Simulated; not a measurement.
## GeCl2 monolayer (1T): following an unstable mode

Aim: this structure of GeCl2 monolayer (1T) is to be tested for unstable modes, and one is followed downhill.

Program: an electronic-structure code. Level of theory: DFT PBE, scalar-relativistic, plane waves, PAW; PAW set soft_1. Results are calculated unless marked as measured.

Report form: the programs' logs are mostly left out.

### 1. Starting point

The cell holds 3 atoms: 1 Ge and 2 Cl. Its edges and angles: a = 3.939 Å, b = 3.939 Å, c = 29.200 Å, α = 90.0°, β = 90.0°, γ = 120.0°. Vacuum lies along c.

### 2. Phonons on a q mesh

The cell comes from relaxations at this level that are not shown. Stability and thermal properties need the whole zone. Linear response on a 3×3×1 q mesh gives force constants as far as a supercell of that size would, and the tensors from the zone-centre run are typed in so that the long-range dipole term is interpolated apart.

Contents of input.yaml:

```yaml
crystal:
  lattice:
    - [3.9388706285, 0.0, 0.0]
    - [-1.9694353142, 3.4111620265, 0.0]
    - [0.0, 0.0, 29.2]
  atoms:
    - { symbol: Ge, position: [0.0, 0.0, 0.3424657534] }
    - { symbol: Cl, position: [0.3333333333, 0.6666666667, 0.3928477718] }
    - { symbol: Cl, position: [0.6666666667, 0.3333333333, 0.2920837351] }
  periodic: [true, true, false]
kpoints:
  mp_grid: { grid: [9, 9, 1] }
hamiltonian:
  xc: pbe
  pseudopotentials: { kind: paw, paw: { folder: soft_1 } }
scf:
  occupations: { method: fixed }
output:
  eigenvalues: true
phonons:
  method: dfpt
  qmesh: [3, 3, 1]
  temperatures: { t_max: 1000, t_step: 50 }
  qpath:
    path:
      - [0.0, 0.0, 0.0]
      - [0.5, 0.0, 0.0]
      - [0.33333333, 0.33333333, 0.0]
      - [0.0, 0.0, 0.0]
    npoints: 10
  isolated: true
  non_analytic_term:
    high_frequency_dielectric_tensor: [[1.8468, 0.0, 0.0], [0.0, 1.8468, 0.0], [0.0, 0.0, 1.1435]]
    born_effective_charges:
      - { species: Ge, tensor: [[4.2151, 0.0, 0.0], [0.0, 4.2151, 0.0], [0.0, 0.0, 0.4669]] }
      - { species: Cl, tensor: [[-2.1076, 0.0, 0.0], [0.0, -2.1076, 0.0], [0.0, 0.0, -0.2335]] }
      - { species: Cl, tensor: [[-2.1076, 0.0, 0.0], [0.0, -2.1076, 0.0], [0.0, 0.0, -0.2335]] }
    source: "zone-centre run at this cell"
```

Started as:

```
dft run input.yaml --threads 8 --pin off --max-ram 16384MiB --backend cpu --events-out ev --progress --plain --runs-dir out
```

It took 75 s on 8 threads of Arm Neoverse V2, shared host; peak memory 1.6 GiB.

Numbers from this step:

| Property | Result |
| --- | --- |
| gap on the k-mesh | 2.619 eV |
| sum-rule residual before enforcement | 1.69e-5 eV/Å² |
| lowest frequency on the path | -91.22 cm⁻¹ |
| point group | -3m |
| highest frequency on the path or at a solved wavevector | 246.5 cm⁻¹ |
| area per atom | 4.479 Å² |
| highest optical mode at the zone centre (no LO-TO term) | 246.5 cm⁻¹ |
| lowest optical zone-centre mode | -28.49 cm⁻¹ |
| lowest mode on the q mesh (acoustic modes at Γ apart) | -86.4 cm⁻¹ |

Frequencies (cm⁻¹) solved at each irreducible wavevector; negative means imaginary. Frequencies by wavevector, by row:

```tsv
q in reciprocal lattice units	star	mode 1	mode 2	mode 3	mode 4	mode 5	mode 6	mode 7	mode 8	mode 9
0 0 0	1	-28.5	-28.5	0	0	0	148.5	148.5	189.1	246.5
0 0.3333 0	6	-69.3	-8.1	62.3	62.6	97.9	140	174.9	185.5	221.4
0.3333 0.3333 0	2	-86.4	59.2	101.6	101.6	108.6	108.6	170.9	170.9	189
```

Interpolated from a 3×3×1 q mesh, with the LO-TO term (at Γ the limit along the path; where Γ stands inside the path, tables give the limit on arrival). The phonon branches at the labelled points (cm⁻¹):

```tsv
point	branch 1	branch 2	branch 3	branch 4	branch 5	branch 6	branch 7	branch 8	branch 9
Γ	-28	-28	0	0	0	148	148	189	246
halfway	-48	40	50	70	101	141	183	198	224
M	-91	-79	43	74	116	140	154	207	215
halfway	-81	16	51	84	113	128	157	198	200
K	-86	59	102	102	109	109	171	171	189
halfway	-16	42	60	83	95	123	181	194	214
Γ	-28	-28	0	0	0	148	148	189	246
```

Symmetry leaves 3 wavevectors to solve. The lowest mode among them, the acoustic zeros apart, lies at q = (0.333, 0.333, 0) and is imaginary, 86.4i cm⁻¹, so the energy falls along it. Between them the interpolated path dips to 91i cm⁻¹.

### 3. The mode frozen in, largest atomic shift 0 Å

The mode followed lies at q = (0, 0.333, 0) with frequency 69.3i cm⁻¹, one of the unstable modes though not the softest. At small amplitude the distorted cell has space group no. 2 by a symmetry search on the positions. The undistorted cell that holds it gives the zero of energy on the same k mesh.

System of this step: GeCl2 monolayer (1T). The cell holds 9 atoms: 3 Ge and 6 Cl. Cell: a = 3.939 Å, b = 10.421 Å, c = 29.200 Å, α = 90.0°, β = 90.0°, γ = 79.1°. It derives from GeCl2. Vacuum lies along c.

Contents of input.yaml:

```yaml
crystal:
  lattice:
    - [3.9388706285, 0.0, 0.0]
    - [1.9694353143, 10.2334860795, 0.0]
    - [0.0, 0.0, 29.2]
  atoms:
    - { symbol: Ge, position: [0.0, 0.0, 0.3424657534] }
    - { symbol: Ge, position: [0.3333333333, 0.3333333333, 0.3424657534] }
    - { symbol: Ge, position: [0.6666666667, 0.6666666667, 0.3424657534] }
    - { symbol: Cl, position: [0.8888888889, 0.2222222222, 0.3928477718] }
    - { symbol: Cl, position: [0.2222222222, 0.5555555556, 0.3928477718] }
    - { symbol: Cl, position: [0.5555555556, 0.8888888889, 0.3928477718] }
    - { symbol: Cl, position: [0.4444444444, 0.1111111111, 0.2920837351] }
    - { symbol: Cl, position: [0.7777777778, 0.4444444444, 0.2920837351] }
    - { symbol: Cl, position: [0.1111111111, 0.7777777778, 0.2920837351] }
  periodic: [true, true, false]
kpoints:
  mp_grid: { grid: [6, 6, 1] }
hamiltonian:
  xc: pbe
  pseudopotentials: { kind: paw, paw: { folder: soft_1 } }
scf:
  occupations: { method: gaussian, width: 0.02 }
output:
  forces: true
  stress: true
  eigenvalues: true
```

It took 7.9 s on 8 threads; peak memory 3 GiB; 60 s of CPU time.

Numbers from this step:

| Quantity | Value |
| --- | --- |
| energy from the undistorted cell | 0 meV/atom |

### 4. The mode frozen in, largest atomic shift 0.14 Å

The atoms are moved along the unstable eigenvector, the largest shift by 0.14 Å, with the cell fixed.

input.yaml, the sections that differ from step 3:

```yaml
crystal:
  lattice:
    - [3.9388706285, 0.0, 0.0]
    - [1.9694353143, 10.2334860795, 0.0]
    - [0.0, 0.0, 29.2]
  atoms:
    - { symbol: Ge, position: [-0.0325772823, 0.0, 0.3424657534] }
    - { symbol: Ge, position: [0.3659115797, 0.3333333333, 0.3424657534] }
    - { symbol: Ge, position: [0.6666668844, 0.6666666667, 0.3424657534] }
    - { symbol: Cl, position: [0.8533457058, 0.2222222222, 0.3928477718] }
    - { symbol: Cl, position: [0.2259275833, 0.5555555556, 0.3928477718] }
    - { symbol: Cl, position: [0.587393512, 0.8888888889, 0.3928477718] }
    - { symbol: Cl, position: [0.4799867951, 0.1111111111, 0.2920837351] }
    - { symbol: Cl, position: [0.7459400836, 0.4444444444, 0.2920837351] }
    - { symbol: Cl, position: [0.1074052997, 0.7777777778, 0.2920837351] }
  periodic: [true, true, false]
# kpoints, hamiltonian, scf, output: as in step 3
```

Wall time 12 s (8 threads); peak memory 3.3 GiB.

This step gave:

```
gap on the k-mesh                : 2.660 eV
energy from the undistorted cell : -2.543 meV/atom
```

The energy, extrapolated to zero smearing, is -2.54 meV/atom against the undistorted cell.

### 5. Energy along the mode, all amplitudes (two of the runs are shown above)

An imaginary frequency means negative curvature, so the energy should fall and then rise again as anharmonic terms take over.

Numbers from this step:

* depth at the lowest point sampled: 2.543 meV/atom
* largest atomic shift at that point: 0.14 Å

The energy from the parent by largest shift of an atom, one sign:

```tsv
largest shift of an atom, one sign (Å)	energy from the parent (meV/atom)
0.000	0
0.040	-0.378
0.080	-1.33
0.140	-2.54
0.220	1.41
0.320	30.0
```

Displacement at unit largest shift by atom:

```tsv
atom	x (Å)	y (Å)	z (Å)	size
Ge1	-0.92	0.00	0.00	0.92
Ge2	0.92	0.00	0.00	0.92
Ge3	0.00	0.00	0.00	0.00
Cl4	-1.00	0.00	0.00	1.00
Cl5	0.10	0.00	0.00	0.10
Cl6	0.90	0.00	0.00	0.90
Cl7	1.00	0.00	0.00	1.00
Cl8	-0.90	0.00	0.00	0.90
Cl9	-0.10	0.00	0.00	0.10
```

The lowest of the steps tried is at 0.14 Å, 2.54 meV/atom below the parent; the bottom of the well need not coincide with a step.

### 6. Relaxing from the distorted cell

Starting from the lowest point found, all atoms and the cell are let go, so that strain and other modes of the same symmetry can join in.

input.yaml, as its differences from that of step 4:

```diff
@@ -22,3 +22,3 @@
 scf:
-  occupations: { method: gaussian, width: 0.02 }
+  occupations: { method: fixed }
 output:
@@ -27 +27,10 @@
   eigenvalues: true
+  write_density: true
+  write_potential: true
+  elf: true
+  volumetric_format: npy
+relax:
+  adjacent_minimum: "off"
+  f_tol: 0.002
+  max_steps: 120
+  cell: { stress_2d_tol: 0.005 }
```

Elapsed: 4.2 min, on 8 threads; peak memory 3.5 GiB.

Relaxation path:

```tsv
step	energy less that of the first step (eV)	largest force component (eV/Å)	volume (Å³)
1	0.0000	0.0977	1177.00
2	-0.0096	0.0761	1186.91
3	-0.0152	0.0811	1194.14
4	-0.0248	0.1085	1212.97
5	-0.0491	0.0448	1232.22
6	-0.0366	0.2214	1250.64
7	-0.0526	0.1096	1239.12
8	-0.0456	0.1905	1242.90
9	-0.0553	0.0232	1238.97
10	-0.0559	0.0049	1239.86
11	-0.0559	0.0060	1239.61
12	-0.0560	0.0009	1239.20
13	-0.0560	0.0022	1238.48
14	-0.0560	0.0025	1238.15
15	-0.0560	0.0007	1238.10
16*	-0.0571	0.0005	1238.10
17	-0.0571	0.0009	1238.65
18*	-0.0571	0.0009	1238.65
```

Relaxation steps marked * repeat the geometry before them on a plane-wave basis chosen anew for their cell, so energy and pressure can jump there. Relaxation steps 6, 8 were tried and not accepted.

The run keeps the 2 symmetry operations that it works with, so distortions that break them were not tested.

```tsv
cell as run	before	after	change
a (Å)	3.939	4.141	+5.1 %
b (Å)	10.421	10.386	-0.3 %
γ (°)	79.11	80.52	+1.8 %
```

The atoms that moved most (Å, along periodic axes as changes of fractional coordinates times the final cell, across vacuum about the mean position):

```tsv
atom	dx	dy	dz	length
Cl7	0.210	-0.287	0.003	0.355
Cl4	-0.210	0.287	-0.003	0.355
Cl8	-0.135	0.113	-0.070	0.189
Cl6	0.135	-0.113	0.070	0.189
Cl9	0.031	0.066	0.120	0.140
Cl5	-0.031	-0.066	-0.120	0.140
Ge1	-0.031	-0.035	0.073	0.087
Ge2	0.031	0.035	-0.073	0.087
```

This step gave:

| Quantity | Value |
| --- | --- |
| gap on the k-mesh | 2.654 eV |
| area per atom | 4.713 Å² |

Valence density in the bc plane at fractional x = 0.667, with atoms of Ge and Cl within 0.2 Å of it. It is the smooth field of the valence electrons, not physical close to the nuclei.

Values in units of 1e0 e/Å³, 13 rows by 16 columns, each cell a mean:
```
0.0 0.0 0.0 0.0 0.0 0.0 0.0 0.0 0.0 0.0 0.0 0.0 0.0 0.0 0.0 0.0
0.0 0.0 0.0 0.0 0.0 0.0 0.0 0.0 0.0 0.0 0.0 0.0 0.0 0.0 0.0 0.0
0.0 0.0 0.0 0.0 0.0 0.0 0.0 0.0 0.0 0.0 0.0 0.0 0.0 0.0 0.0 0.0
0.0 0.0 0.0 0.0 0.0 0.0 0.0 0.0 0.0 0.0 0.0 0.0 0.0 0.0 0.0 0.0
0.0 0.0 0.0 0.0 0.0 0.0 0.0 0.0 0.0 0.0 0.0 0.0 0.0 0.0 0.0 0.0
0.0 0.0 0.0 0.0 0.0 0.0 0.0 0.0 0.0 0.0 0.0 0.0 0.0 0.0 0.0 0.0
0.0 0.0 0.0 0.0 0.0 0.0 0.0 0.0 0.0 0.0 0.0 0.0 0.0 0.0 0.0 0.0
0.0 0.0 0.1 0.6 0.8 0.3 0.0 0.0 0.0 0.0 0.0 0.0 0.2 0.8 0.9 0.4
0.3 0.4 0.2 0.3 0.4 0.3 0.3 0.4 0.3 0.5 7.7 3.8 0.3 0.3 0.4 0.2
0.5 0.8 0.4 0.1 0.0 0.1 0.7 0.9 0.6 0.1 0.0 0.0 0.0 0.0 0.0 0.1
0.0 0.0 0.0 0.0 0.0 0.0 0.0 0.0 0.0 0.0 0.0 0.0 0.0 0.0 0.0 0.0
0.0 0.0 0.0 0.0 0.0 0.0 0.0 0.0 0.0 0.0 0.0 0.0 0.0 0.0 0.0 0.0
0.0 0.0 0.0 0.0 0.0 0.0 0.0 0.0 0.0 0.0 0.0 0.0 0.0 0.0 0.0 0.0
```
Columns run along b (10.4 Å), rows up along c (29.2 Å). Atoms in or near the plane, at fractional coordinates: Ge at (0.67, 0.34), Cl at (0.88, 0.40), Cl at (0.46, 0.29).

Electrostatic potential energy in the bc plane at fractional x = 0.667, with atoms of Ge and Cl within 0.2 Å of it. With pseudopotentials it is smooth inside the atoms' cores, unlike the true potential.

Ten even steps from '_' (-23 eV) to '@' (0 eV), each cell a mean:
```
@@@@@@@@@@@@@@@@@@@@@@@@@@@@@@@@@@@@@@@@@@@@@@@@@@@@@@@@@@
@@@@@@@@@@@@@@@@@@@@@@@@@@@@@@@@@@@@@@@@@@@@@@@@@@@@@@@@@@
@@@@@@@@@@@@@@@@@@@@@@@@@@@@@@@@@@@@@@@@@@@@@@@@@@@@@@@@@@
@@@@@@@@@@@@@@@@@@@@@@@@@@@@@@@@@@@@@@@@@@@@@@@@@@@@@@@@@@
@@@@@@@@@@@@@@@@@@@@@@@@@@@@@@@@@@@@@@@@@@@@@@@@@@@@@@@@@@
@@@@@@@@@@@@@@@@@@@@@@@@@@@@@@@@@@@@@@@@@@@@@@@@@@@@@@@@@@
@@@@@@@@@@@@@@@@@@@@@@@@@@@@@@@@@@@@@@@@@@@@@@@@@@@@@@@@@@
@@@@@@@@@@@@@@@@@@@@@@@@@@@@@@@@@@@@@@@@@@@@@@@@@@@@@@@@@@
@@@@@@@@@@@@@@@@@@@@@@@@@@@@@@@@@@@@@@@@@@@@@@@@@@@@@@@@@@
@@@@@@@@@@@@@@@@@@@@@@@@@@@@@@@@@@@@@@@@@@@@@@@@@@@@@@@@@@
@@@@@@@@@@@@@@@@@@@@@@@@@@@@@@@@@@@@@@@@@@@@@@@@@@@@@@@@@@
@@@@@@@@@@@@@@@@@@@@@@@@@@@@@@@@@@@@@@@@@@@@@@@@@@@@@@@@@@
@@@@@@@@@@@@@@@@@@@@@@@@@@@@@@@@@@@@@@@@@@@@@@@@@@@@@@@@@@
@@@@@@@@@@@@%%%%%%@@@@@@@@@@@@@@@@@@@@@@@@@@@@%%##****%%@@
%%@@@@@@%%**..____::##@@@@@@@@@@%%%%##########--______..**
****##%%%%%%##******####%%%%%%%%++..________==####**######
++::..::++%%%%%%%%####==::..::==**++==----++##%%@@@@@@%%##
##======##@@@@@@@@@@%%++--::::++%%@@@@@@@@@@@@@@@@@@@@@@@@
@@@@@@@@@@@@@@@@@@@@@@@@@@@@@@@@@@@@@@@@@@@@@@@@@@@@@@@@@@
@@@@@@@@@@@@@@@@@@@@@@@@@@@@@@@@@@@@@@@@@@@@@@@@@@@@@@@@@@
@@@@@@@@@@@@@@@@@@@@@@@@@@@@@@@@@@@@@@@@@@@@@@@@@@@@@@@@@@
@@@@@@@@@@@@@@@@@@@@@@@@@@@@@@@@@@@@@@@@@@@@@@@@@@@@@@@@@@
@@@@@@@@@@@@@@@@@@@@@@@@@@@@@@@@@@@@@@@@@@@@@@@@@@@@@@@@@@
@@@@@@@@@@@@@@@@@@@@@@@@@@@@@@@@@@@@@@@@@@@@@@@@@@@@@@@@@@
```
Columns run along b (10.4 Å; values clipped at the 3rd and 97th percentile), rows up along c (29.2 Å). Atoms in or near the plane, at fractional coordinates: Ge at (0.67, 0.34), Cl at (0.88, 0.40), Cl at (0.46, 0.29).

ELF in the bc plane at fractional x = 0.667, with atoms of Ge and Cl within 0.2 Å of it. It is the smooth field of the valence electrons, not physical close to the nuclei.

Ten even steps from '_' (0.00) to '@' (0.85), each cell a mean:
```
__________________________________________________________
__________________________________________________________
__________________________________________________________
__________________________________________________________
__________________________________________________________
__________________________________________________________
__________________________________________________________
__________________________________________________________
__________________________________________________________
__________________________________________________________
__________________________________________________________
__________________________________________________________
______________..________________________________........__
::______--**##%%####==..__________________..==##%%%%%%##**
==..__::##@@@@@@@@@@%%--__________..::::::--##@@@@**%%@@%%
::::::....--==++++==--..........--++==++==++==--==++++==--
%%@@%%@@%%++::__..::**%%%%##%%%%**========--::________::++
@@@@@@@@@@##::____--##@@@@%%@@@@##--__________________::**
::----::::..________..::------::..______________________..
__________________________________________________________
__________________________________________________________
__________________________________________________________
__________________________________________________________
__________________________________________________________
```
Columns run along b (10.4 Å), rows up along c (29.2 Å). Atoms in or near the plane, at fractional coordinates: Ge at (0.67, 0.34), Cl at (0.88, 0.40), Cl at (0.46, 0.29).

The distorted start has space group P-1; the relaxation ends in P-1.

### 7. The new phase in its own primitive cell

The relaxed structure is symmetrised, reduced to its primitive cell and relaxed tightly, as its phonons need.

Contents of input.yaml:

```yaml
crystal:
  lattice:
    - [4.140352218, -0.0711280475, 0.0]
    - [1.8853800209, 10.2130227595, 0.0]
    - [0.0, 0.0, 29.2]
  atoms:
    - { symbol: Ge, position: [-0.0384049589, -0.0034969944, 0.3449626179] }
    - { symbol: Ge, position: [0.3717382923, 0.3368303277, 0.339968889] }
    - { symbol: Ge, position: [0.6666666667, 0.6666666667, 0.3424657534] }
    - { symbol: Cl, position: [0.7899720937, 0.249838811, 0.3927318769] }
    - { symbol: Cl, position: [0.2214720664, 0.5490567097, 0.3887378789] }
    - { symbol: Cl, position: [0.6248948155, 0.8781023395, 0.3952381728] }
    - { symbol: Cl, position: [0.5433612396, 0.0834945224, 0.2921996299] }
    - { symbol: Cl, position: [0.7084385179, 0.4552309938, 0.289693334] }
    - { symbol: Cl, position: [0.1118612669, 0.7842766236, 0.296193628] }
  periodic: [true, true, false]
kpoints:
  mp_grid: { grid: [6, 4, 1] }
hamiltonian:
  xc: pbe
  pseudopotentials: { kind: paw, paw: { folder: soft_1 } }
scf:
  occupations: { method: fixed }
output:
  forces: true
  stress: true
  eigenvalues: true
relax:
  adjacent_minimum: "off"
  f_tol: 0.001
  max_steps: 60
  cell: { stress_2d_tol: 0.002 }
```

It took 30 s on 8 threads; peak memory 3.3 GiB.

Little changed from the start: no atom moved by 0.005 Å and no cell edge by 0.1 %.

Numbers from this step:

```
gap on the k-mesh  : 2.653 eV
direct gap on mesh : 2.994 eV
```

The largest force component left is 0.61 meV/Å, within the tolerances set.

### 8. The phases reached

The phases reached along the modes that were followed are set side by side.

Energies are those of the first relaxation, on the mesh of the frozen mode; space group, volume and gap are those of the last relaxation. Phases, by row:

```tsv
mode frozen in	space group	energy from parent (meV/atom)	volume (Å³/atom)	gap on mesh (eV)	lowest zone-centre optical mode (cm⁻¹)	largest shift (Å)
parent	P-3m1	0	130.8	2.619	–	–
q = (0.333, 0.333, 0), 86i cm⁻¹	P-3	-25.51	139.8	2.932	–	0.51
q = (0, 0.333, 0), 69i cm⁻¹	P-1	-8.89	137.6	2.653	–	0.46
```

### 9. Summary of results

* unstable mode of the parent: q = (0, 0.333, 0), 69i cm⁻¹
* depth at the lowest point sampled: 2.54 meV/atom
* largest atomic shift at that point: 0.14 Å
* space group reached (within 0.01 Å): P-1
* energy gained over the parent (first relaxation, on the mesh of the frozen mode): 8.89 meV/atom
* area per atom, phase reached: 4.71 Å²
* gap on the k-mesh, phase reached: 2.65 eV

**Reading.** Along this mode the structure falls into P-1, 8.89 meV/atom below the parent. At the parent's cell the well is 2.543 meV/atom deep on the steps tried, with its lowest point at a shift of 0.14 Å. Relaxing atoms and cell changes the gain by +6.35 meV/atom against the lowest step (energies at zero smearing). Most of the total comes from this relaxation. The modes of the phase reached were not computed on this path. Of the 2 patterns followed to their end from this parent, this one ends 16.6 meV/atom above the lowest, P-3. Each path keeps the symmetry of its pattern, so a lower phase may lie along a pattern not tried. In a sheet or slab the interpolated bending branch near Γ is rough, since the rotational sum rule isn't imposed. The starting cell was built on a prototype and not taken from a measurement.

[Logs are printed without paths, hosts, clocks, repeated set-up lines and the standing remarks that a program may print on its own settings, such as how far it seeks lower states.]

[Hosts, paths, dates, database ids (printed as entryN), source tags and the programs' standing remarks are cut or masked in the printed files.]
